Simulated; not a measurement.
## Transmission past a defect: InAs wire along [110], 2 atoms a period, H-terminated, W in place of one edge or surface As

Wanted: the relaxed defect and the transmission past it, beside the channels of the perfect wire.

Main program and level: unnamed code; DFT PBE, plane waves, PAW; relaxation of a wire's period, in the first sound run; inputs show where later runs differ.

### 1. The structure

The cell holds 6 atoms: 4 H, 1 In and 1 As. Its edges and angles: a = 10.270 Å, b = 9.707 Å, c = 4.377 Å, α = 90.0°, β = 90.0°, γ = 90.0°. Vacuum lies along a and b. The structure's axis is c.

As a file:

```cif
data_structure
_symmetry_space_group_name_H-M 'P 1'
_symmetry_Int_Tables_number 1
_cell_length_a 10.2700
_cell_length_b 9.7070
_cell_length_c 4.3770
_cell_angle_alpha 90.000
_cell_angle_beta 90.000
_cell_angle_gamma 90.000
_cell_volume 436.35
loop_
_atom_site_label
_atom_site_type_symbol
_atom_site_fract_x
_atom_site_fract_y
_atom_site_fract_z
_atom_site_occupancy
H1 H 0.33106 0.64971 0.00000 1
In2 In 0.43113 0.49999 0.00000 1
As3 As 0.58181 0.49999 0.50000 1
H4 H 0.66895 0.36961 0.50000 1
H5 H 0.66895 0.63036 0.50000 1
H6 H 0.33106 0.35026 0.00000 1
```

### 2. Relaxation of atoms and period

Band widths follow the bond lengths, so the wire is relaxed first. The atoms and the third cell vector are free; the box across stays fixed as vacuum. A Fermi-Dirac smearing is set since the result may be a metal. The pressure printed is a third of the stress's trace over the whole box, vacuum included; only the stress along the axis is relaxed.

File input.yaml:

```yaml
crystal:
  lattice:
    - [10.27, 0.0, 0.0]
    - [0.0, 9.707, 0.0]
    - [0.0, 0.0, 4.3769909755]
  atoms:
    - { symbol: H, position: [0.331061344, 0.649709264, 0.0] }
    - { symbol: In, position: [0.431127895, 0.499985981, 0.0] }
    - { symbol: As, position: [0.581809492, 0.499985981, 0.5] }
    - { symbol: H, position: [0.668946095, 0.369608964, 0.5] }
    - { symbol: H, position: [0.668946095, 0.630362997, 0.5] }
    - { symbol: H, position: [0.331061344, 0.350262697, 0.0] }
kpoints:
  mp_grid: { grid: [1, 1, 19] }
scf:
  occupations: { method: fermi_dirac, width: 0.05 }
hamiltonian:
  xc: pbe
relax:
  cell: { fix: [a, b, alpha, beta, gamma] }
  max_steps: 60
```

The run is started by

```sh
> dft run input.yaml --threads 4 --pin off --max-ram 16384MiB --backend cpu --events-out ev --progress --plain --runs-dir out
```

Numbers of over 12 decimals in the logs are rounded to 6 here.

The log of the run:

```text
Engine: dft, aarch64-unknown-linux-gnu
Pseudopotentials: kind: paw
Pseudopotential: H, paw, valence charge 1, recommended cutoff 420 eV (normal), H.paw
Pseudopotential: In, paw, valence charge 13, recommended cutoff 420 eV (normal), In.paw
Pseudopotential: As, paw, valence charge 15, recommended cutoff 420 eV (normal), As.paw
Functional definition: PBE
  parameter kappa = 0.804
  parameter beta = 0.066725
  exchange = pbe_x(kappa = kappa, mu = beta*pi^2/3)
  correlation = pbe_c(beta = beta)
Crystal: 6 atoms, lattice volume = 436.346 Å³
Basis set: ecut = 420 eV, 8549 PW (Γ), exchange–correlation on 144×144×60 points (8 copies of the dense FFT grid, shifted against one another)
Bands: 22, of which v1, the nominal top of the filled ones, is band 16 counted from 1 (15 counted from 0)
Symmetry: 4 space group operations
Space group: Pmm2 (ITA 25), of the structure as read, at distance tolerance 7.6e-5 Å
k-points: 10 of 19
Non-local potential: H, projectors of the file, l = 0: 2, l = 1: 1
Non-local potential: In, projectors of the file, l = 0: 2, l = 1: 2, l = 2: 2, l = 3: 2
Non-local potential: As, projectors of the file, l = 0: 2, l = 1: 2, l = 2: 3, l = 3: 1
PAW form: soft (Blöchl's): semilocal exchange-correlation on the pseudo side does not see the compensation charge
PAW one-centre angular grid: H, 110 points (default); XC on 64 Gauss nodes
PAW one-centre angular grid: In, 590 points (default); XC on 64 Gauss nodes
PAW one-centre angular grid: As, 590 points (default); XC on 64 Gauss nodes
Initial density: superposition of atomic densities (neutral atoms: chi_scale 0, normalization atom), corrected by the library's trained network
Initial wavefunctions: pseudopotential atomic-orbital guess
Functional: x = pbe(κ = 0.804, μ = 0.219515), c = pbe(β = 0.066725)
SCF iter   1: F=—  HF=-10516.187507 eV  |F-HF|=—  |Δ(HF+E_count)|=         —  Δρ=2.20e-3  dr2=7.73e-2  ethr=1.77e-3  ⟨swp⟩=7.1  Hψ=1286  notcnv=0
preconditioner: auto → Resta (q_TF=auto, 1.765 Å⁻¹)  ε∞=1.4  [insulator: Δε(μ)=3.163 eV  Ē_g=13.120 eV  σ=0.050 eV  W_gap=1.00  n_scr=38 (ndim 8)  ℏωp=8.3 eV  f_vac=0.712  D(μ)=0.00/eV (n_scr^D=0)  ε∞_Penn≈1.4  vacuum switching on, ρ_ref=1.2e-2 e/Å³]
SCF iter   2: F=—  HF=-10516.167517 eV  |F-HF|=—  |Δ(HF+E_count)|=   2.00e-2  Δρ=7.58e-4  dr2=4.68e-3  ethr=2.42e-4  ⟨swp⟩=3.0  Hψ=426  notcnv=0  defer=12
SCF iter   3: F=—  HF=-10516.168030 eV  |F-HF|=—  |Δ(HF+E_count)|=   5.13e-4  Δρ=3.48e-4  dr2=8.54e-4  ethr=1.46e-5  ⟨swp⟩=3.0  Hψ=402  notcnv=0  defer=12
SCF iter   4: F=—  HF=-10516.168772 eV  |F-HF|=—  |Δ(HF+E_count)|=   7.42e-4  Δρ=8.74e-5  dr2=6.59e-5  ethr=2.67e-6  ⟨swp⟩=2.1  Hψ=278  notcnv=0  defer=12
SCF iter   5: F=—  HF=-10516.168890 eV  |F-HF|=—  |Δ(HF+E_count)|=   1.18e-4  Δρ=2.15e-5  dr2=2.39e-6  ethr=2.06e-7  ⟨swp⟩=2.0  Hψ=413  notcnv=0  defer=12
SCF iter   6: F=—  HF=-10516.168893 eV  |F-HF|=—  |Δ(HF+E_count)|=   2.25e-6  Δρ=5.78e-6  dr2=1.19e-7  ethr=7.46e-9  ⟨swp⟩=3.0  Hψ=320  notcnv=0  defer=12
SCF iter   7: F=-10516.168893 eV  HF=-10516.168893 eV  |F-HF|=4.77e-9  |Δ(HF+E_count)|=   1.46e-7  Δρ=1.38e-6  dr2=9.21e-9  ethr=3.13e-10  ⟨swp⟩=4.2  Hψ=692  notcnv=0
SCF 1 converged in 7 iterations: F = -10516.168893 eV  dr2 = 9.21e-9
  greatest PAW one-centre occupation: 0.999 electrons in one spin orbital (limit 2), on the As atom at site 2 (counted from 0), in its partial waves of l = 2
relax step   1: F+E_penalty+E_count = -10516.16889284 eV  Δ(F+E_penalty+E_count) = +0.000e0 eV  max|allowed force component| = 9.286e-1 eV/Å  Δτ_max = 0.0000 Å  P = -0.336 GPa  Ω = 436.346 Å³  fix = [a, b, alpha, beta, gamma]  reactions: a -0.354, b -0.829 GPa  (7 SCF iters, dr2 threshold 1.00e-7 eV, accepted)
Crystal: 6 atoms, lattice volume = 438.153 Å³
Basis set: ecut = 420 eV, 8585 PW (Γ), exchange–correlation on 144×144×60 points (8 copies of the dense FFT grid, shifted against one another)
Initial density: handed on by an earlier stage of this run
Initial wavefunctions: those handed on with the density
iter 1 solved again at ethr=7.86e-4 eV; its pass at ethr=3.10e-3 eV (dr2=2.52e-1 eV) is discarded
SCF iter   1: F=—  HF=-10516.402851 eV  |F-HF|=—  |Δ(HF+E_count)|=         —  Δρ=7.07e-3  dr2=2.53e-1  ethr=7.86e-4  ⟨swp⟩=1.0  Hψ=1426  notcnv=0
preconditioner: auto → Resta (q_TF=auto, 1.764 Å⁻¹)  ε∞=1.4  [insulator: Δε(μ)=3.521 eV  Ē_g=13.126 eV  σ=0.050 eV  W_gap=1.00  n_scr=38 (ndim 8)  ℏωp=8.3 eV  f_vac=0.717  D(μ)=0.00/eV (n_scr^D=0)  ε∞_Penn≈1.4  vacuum switching on, ρ_ref=1.2e-2 e/Å³]
SCF iter   2: F=—  HF=-10516.342008 eV  |F-HF|=—  |Δ(HF+E_count)|=   6.08e-2  Δρ=3.65e-3  dr2=3.08e-2  ethr=7.86e-4  ⟨swp⟩=3.2  Hψ=387  notcnv=0
SCF iter   3: F=—  HF=-10516.339923 eV  |F-HF|=—  |Δ(HF+E_count)|=   2.08e-3  Δρ=1.26e-3  dr2=3.92e-3  ethr=9.63e-5  ⟨swp⟩=3.0  Hψ=500  notcnv=0  defer=18
SCF iter   4: F=—  HF=-10516.340258 eV  |F-HF|=—  |Δ(HF+E_count)|=   3.35e-4  Δρ=1.86e-4  dr2=1.19e-4  ethr=1.23e-5  ⟨swp⟩=2.5  Hψ=307  notcnv=0  defer=18
SCF iter   5: F=—  HF=-10516.340316 eV  |F-HF|=—  |Δ(HF+E_count)|=   5.82e-5  Δρ=4.71e-5  dr2=1.03e-5  ethr=3.71e-7  ⟨swp⟩=2.0  Hψ=362  notcnv=0  defer=18
SCF iter   6: F=-10516.340318 eV  HF=-10516.340318 eV  |F-HF|=9.02e-9  |Δ(HF+E_count)|=   1.41e-6  Δρ=8.93e-6  dr2=3.98e-7  ethr=1.87e-9  ⟨swp⟩=3.2  Hψ=864  notcnv=0
SCF 2 converged in 6 iterations: F = -10516.340318 eV  dr2 = 3.98e-7
relax step   2: F+E_penalty+E_count = -10516.34031773 eV  Δ(F+E_penalty+E_count) = -1.714e-1 eV  max|allowed force component| = 8.496e-1 eV/Å  Δτ_max = 0.1951 Å  P = -0.129 GPa  Ω = 438.153 Å³  energy of the carried Pulay correction = -2.344e-4 eV  fix = [a, b, alpha, beta, gamma]  reactions: a -0.394, b -0.304 GPa  (6 SCF iters, dr2 threshold 6.00e-7 eV, accepted)
Crystal: 6 atoms, lattice volume = 442.709 Å³
Basis set: ecut = 420 eV, 8649 PW (Γ), exchange–correlation on 144×144×60 points (8 copies of the dense FFT grid, shifted against one another)
iter 1 solved again at ethr=6.94e-5 eV; its pass at ethr=3.10e-3 eV (dr2=2.22e-2 eV) is discarded
SCF iter   1: F=—  HF=-10516.385740 eV  |F-HF|=—  |Δ(HF+E_count)|=         —  Δρ=2.44e-3  dr2=2.26e-2  ethr=6.94e-5  ⟨swp⟩=1.1  Hψ=1315  notcnv=0
preconditioner: auto → Resta (q_TF=auto, 1.761 Å⁻¹)  ε∞=1.4  [insulator: Δε(μ)=3.387 eV  Ē_g=13.303 eV  σ=0.050 eV  W_gap=1.00  n_scr=38 (ndim 8)  ℏωp=8.3 eV  f_vac=0.722  D(μ)=0.00/eV (n_scr^D=0)  ε∞_Penn≈1.4  vacuum switching on, ρ_ref=1.3e-2 e/Å³]
SCF iter   2: F=—  HF=-10516.381296 eV  |F-HF|=—  |Δ(HF+E_count)|=   4.44e-3  Δρ=1.21e-3  dr2=3.25e-3  ethr=6.94e-5  ⟨swp⟩=2.1  Hψ=318  notcnv=0
SCF iter   3: F=—  HF=-10516.381193 eV  |F-HF|=—  |Δ(HF+E_count)|=   1.03e-4  Δρ=3.37e-4  dr2=3.87e-4  ethr=1.02e-5  ⟨swp⟩=3.0  Hψ=346  notcnv=0
SCF iter   4: F=—  HF=-10516.381208 eV  |F-HF|=—  |Δ(HF+E_count)|=   1.58e-5  Δρ=4.62e-5  dr2=9.74e-6  ethr=1.21e-6  ⟨swp⟩=2.0  Hψ=269  notcnv=0
SCF iter   5: F=—  HF=-10516.381212 eV  |F-HF|=—  |Δ(HF+E_count)|=   3.04e-6  Δρ=1.44e-5  dr2=1.36e-6  ethr=3.04e-8  ⟨swp⟩=2.0  Hψ=380  notcnv=0
SCF iter   6: F=-10516.381211 eV  HF=-10516.381211 eV  |F-HF|=4.26e-9  |Δ(HF+E_count)|=   3.19e-7  Δρ=2.57e-6  dr2=2.34e-8  ethr=1.87e-9  ⟨swp⟩=5.1  Hψ=763  notcnv=0
SCF 3 converged in 6 iterations: F = -10516.381211 eV  dr2 = 2.34e-8
relax step   3: F+E_penalty+E_count = -10516.38121121 eV  Δ(F+E_penalty+E_count) = -4.089e-2 eV  max|allowed force component| = 1.232e-1 eV/Å  Δτ_max = 0.0685 Å  P = +0.158 GPa  Ω = 442.709 Å³  energy of the carried Pulay correction = -8.212e-4 eV  fix = [a, b, alpha, beta, gamma]  reactions: a +0.084, b +0.175 GPa  (6 SCF iters, dr2 threshold 6.00e-7 eV, accepted)
[...]
relax step   4: F+E_penalty+E_count = -10516.38506958 eV  Δ(F+E_penalty+E_count) = -3.858e-3 eV  max|allowed force component| = 9.962e-2 eV/Å  Δτ_max = 0.0136 Å  P = +0.031 GPa  Ω = 445.444 Å³  energy of the carried Pulay correction = -1.171e-3 eV  fix = [a, b, alpha, beta, gamma]  reactions: a -0.025, b +0.043 GPa  (5 SCF iters, dr2 threshold 6.00e-7 eV, accepted)
[...]
relax step   5: F+E_penalty+E_count = -10516.38680610 eV  Δ(F+E_penalty+E_count) = -1.737e-3 eV  max|allowed force component| = 2.947e-2 eV/Å  Δτ_max = 0.0175 Å  P = +0.003 GPa  Ω = 448.859 Å³  energy of the carried Pulay correction = -1.604e-3 eV  fix = [a, b, alpha, beta, gamma]  reactions: a -0.012, b -0.026 GPa  (5 SCF iters, dr2 threshold 6.00e-7 eV, accepted)
[...]
relax step   6: F+E_penalty+E_count = -10516.38706915 eV  Δ(F+E_penalty+E_count) = -2.631e-4 eV  max|allowed force component| = 1.277e-2 eV/Å  Δτ_max = 0.0066 Å  P = -0.002 GPa  Ω = 451.299 Å³  energy of the carried Pulay correction = -1.911e-3 eV  fix = [a, b, alpha, beta, gamma]  reactions: a -0.009, b -0.006 GPa  (5 SCF iters, dr2 threshold 5.43e-8 eV, accepted)
[...]
relax step   7: F+E_penalty+E_count = -10516.38705218 eV  Δ(F+E_penalty+E_count) = +1.697e-5 eV  max|allowed force component| = 1.987e-4 eV/Å  Δτ_max = 0.0013 Å  P = +0.001 GPa  Ω = 451.672 Å³  energy of the carried Pulay correction = -1.958e-3 eV  fix = [a, b, alpha, beta, gamma]  reactions: a -0.008, b +0.009 GPa  (4 SCF iters, dr2 threshold 1.02e-8 eV, accepted)
Basis set: ecut = 420 eV, 8845 PW (Γ), exchange–correlation on 144×144×64 points (8 copies of the dense FFT grid, shifted against one another)
Initial wavefunctions: pseudopotential atomic-orbital guess (no wavefunctions were taken with the density)
iter 1 solved again at ethr=5.61e-8 eV; its pass at ethr=3.10e-3 eV (dr2=1.79e-5 eV) is discarded
SCF iter   1: F=—  HF=-10516.387504 eV  |F-HF|=—  |Δ(HF+E_count)|=         —  Δρ=8.24e-5  dr2=1.85e-6  ethr=5.61e-8  ⟨swp⟩=3.4  Hψ=1838  notcnv=0
SCF iter   2: F=—  HF=-10516.388887 eV  |F-HF|=—  |Δ(HF+E_count)|=   1.38e-3  Δρ=4.13e-5  dr2=4.34e-7  ethr=5.78e-9  ⟨swp⟩=3.0  Hψ=431  notcnv=0
SCF iter   3: F=—  HF=-10516.389537 eV  |F-HF|=—  |Δ(HF+E_count)|=   6.50e-4  Δρ=6.00e-6  dr2=4.19e-8  ethr=1.36e-9  ⟨swp⟩=2.9  Hψ=326  notcnv=0
SCF iter   4: F=—  HF=-10516.389553 eV  |F-HF|=—  |Δ(HF+E_count)|=   1.65e-5  Δρ=1.09e-6  dr2=3.33e-9  ethr=1.31e-10  ⟨swp⟩=2.3  Hψ=383  notcnv=0
SCF iter   5: F=—  HF=-10516.389554 eV  |F-HF|=—  |Δ(HF+E_count)|=   6.74e-7  Δρ=2.60e-7  dr2=3.05e-10  ethr=1.04e-11  ⟨swp⟩=2.1  Hψ=281  notcnv=0
SCF iter   6: F=-10516.389554 eV  HF=-10516.389554 eV  |F-HF|=4.10e-9  |Δ(HF+E_count)|=   5.97e-9  Δρ=7.30e-8  dr2=1.77e-11  ethr=1.00e-12  ⟨swp⟩=5.0  Hψ=740  notcnv=0
SCF 8 converged in 6 iterations: F = -10516.389554 eV  dr2 = 1.77e-11
relax step   8: F+E_penalty+E_count = -10516.38955385 eV  Δ(F+E_penalty+E_count) = -2.502e-3 eV  max|allowed force component| = 1.063e-3 eV/Å  Δτ_max = 0.0000 Å  P = +0.005 GPa  Ω = 451.672 Å³  fix = [a, b, alpha, beta, gamma]  reactions: a -0.007, b +0.009 GPa  stress off target by 1.08e-2 GPa on what of the cell is left free  SCF on the basis re-selected at this cell (its energy is not comparable with the rows above)  (6 SCF iters)
basis re-selected at this cell: Δ(F+E_penalty+E_count) = -2.502e-3 eV, ΔP = +0.004 GPa vs the last step (what re-selecting the basis moved, of the pressure what is left beyond the Pulay correction that the steps carried, after the strain that the cell walked since its last selection, with what the two solves' SCF thresholds leave and, on support functions, any second-order correction that the steps lacked; it is no measure of the basis error at this ecutwfc). The dense FFT grid was sized anew with the basis: this SCF ran on 72×72×32 points, the steps before it on 72×72×30, so part of this shift can come from that change (see relax.cell in the input reference). [rest of the remark cut]
SCF converged after 6 iterations
Free energy (F): -10516.389554 eV
Harris-Foulkes:  -10516.389554 eV  (|F-HF|=4.10e-9)
Internal energy: -10516.389554 eV  (E = F + TS)
E sigma→0 (E₀):  -10516.389554 eV
Fermi energy:    -2.625224 eV
--- Per-component energies (eV) ---
  E_band       = -648.772149
  E_kinetic    = 396.689414
  E_local      = -8171.008521  (includes V_loc(G=0)·N_el)
  E_nonlocal   = -297.136501
  E_hartree    = 3859.865806
  E_xc         = -327.752256
  E_vxc        = -221.261129  (∫ρ·V_xc dr)
  E_paw        = -5993.278566  (= ΣΔE_a)
  E_vpaw       = -75.782368  (= ΣTr[D̂ρ^β])
  E_aug_tail   = -0.004566  (compensation charges beyond the density's cutoff)
  E_ewald      = 16.235635
  E_smearing   = -0.000000  (= −TS)
  E_closure    = -0.000000  (closes the sum)
  Σ components = -10516.389554   (vs F -10516.389554, Δ=0.00e0)
--- Forces (eV/Å), atoms counted from 1 ---
  atom   1  H      0.00026949    -0.00046329     0.00000000
  atom   2  In    -0.00038091     0.00000000     0.00000000
  atom   3  As     0.00106290     0.00000000     0.00000000
  atom   4  H     -0.00060999     0.00065822     0.00000000
  atom   5  H     -0.00060999    -0.00065822     0.00000000
  atom   6  H      0.00026949     0.00046329     0.00000000
  max |Σ_I F_I| component: 9.86e-7 eV/Å
--- Stress (GPa, compression-positive) ---
       -0.006597       0.000000       0.000000
        0.000000       0.009287       0.000000
        0.000000       0.000000       0.010826
  P = ⅓ Tr σ = 0.0045 GPa (0.045 kbar)
--- Relaxed structure (7 steps of the walk, 7 accepted, 1 SCFs on fresh bases) ---
  F+E_penalty+E_count = -10516.38955385 eV   max|allowed force component| = 1.063e-3 eV/Å   (the final SCF, on the basis selected at the relaxed cell)
  cell:  # Å, volume = 451.6716 Å³
    - [10.27, 0.0, 0.0]
    - [0.0, 9.707, 0.0]
    - [0.0, 0.0, 4.530720]
  atoms:
    - { symbol: H, position: [0.347769, 0.660773, 0.0] }
    - { symbol: In, position: [0.420752, 0.499986, 0.0] }
    - { symbol: As, position: [0.566916, 0.499986, 0.5] }
    - { symbol: H, position: [0.664874, 0.382971, 0.5] }
    - { symbol: H, position: [0.664874, 0.617001, 0.5] }
    - { symbol: H, position: [0.347769, 0.339199, 0.0] }
```

It took 17 s on 4 threads of Arm Neoverse V1, shared host; peak memory 0.68 GiB.

Step by step:

| step | energy less that of the first step (eV) | largest force component (eV/Å) | pressure (GPa) | volume (Å³) |
| --- | --- | --- | --- | --- |
| 1 | 0.0000 | 0.9286 | -0.34 | 436.35 |
| 2 | -0.1714 | 0.8496 | -0.13 | 438.15 |
| 3 | -0.2123 | 0.1232 | 0.16 | 442.71 |
| 4 | -0.2162 | 0.0996 | 0.03 | 445.44 |
| 5 | -0.2179 | 0.0295 | 0.00 | 448.86 |
| 6 | -0.2182 | 0.0128 | 0.00 | 451.30 |
| 7 | -0.2182 | 0.0002 | 0.00 | 451.67 |
| 8* | -0.2207 | 0.0011 | 0.00 | 451.67 |

Relaxation steps marked * repeat the geometry before them on a plane-wave basis chosen anew for their cell, so energy and pressure can jump there.

The run keeps the 4 symmetry operations that it works with, so distortions that break them were not tested.

| cell as run | before | after | change |
| --- | --- | --- | --- |
| c (Å) | 4.377 | 4.531 | +3.5 % |

The atoms that moved most (Å, along periodic axes as changes of fractional coordinates times the final cell, across vacuum about the mean position):

| atom | dx | dy | dz | length |
| --- | --- | --- | --- | --- |
| H1 | 0.172 | 0.107 | 0.000 | 0.202 |
| H6 | 0.172 | -0.107 | 0.000 | 0.202 |
| As3 | -0.153 | 0.000 | 0.000 | 0.153 |
| H4 | -0.042 | 0.130 | 0.000 | 0.136 |
| H5 | -0.042 | -0.130 | 0.000 | 0.136 |
| In2 | -0.107 | 0.000 | 0.000 | 0.107 |

The relaxed structure:

```xyz
6
Lattice="10.2700 0.0000 0.0000 0.0000 9.7070 0.0000 0.0000 0.0000 4.5307" Properties=species:S:1:pos:R:3
H     3.5716    6.4141    0.0000
In    4.3211    4.8534    0.0000
As    5.8222    4.8534    2.2654
H     6.8283    3.7175    2.2654
H     6.8283    5.9892    2.2654
H     3.5716    3.2926    0.0000
```

This step gave:

* cell length along the wire: 4.531 Å

The cell's length comes to 4.531 Å with spin left out.

(Continued in part 2 of 4.)

[Logs are printed without paths, hosts, clocks, repeated set-up lines and the standing remarks that a program may print on its own settings, such as how far it seeks lower states.]

[Hosts, paths, dates, database ids (printed as entryN), source tags and the programs' standing remarks are cut or masked in the printed files.]
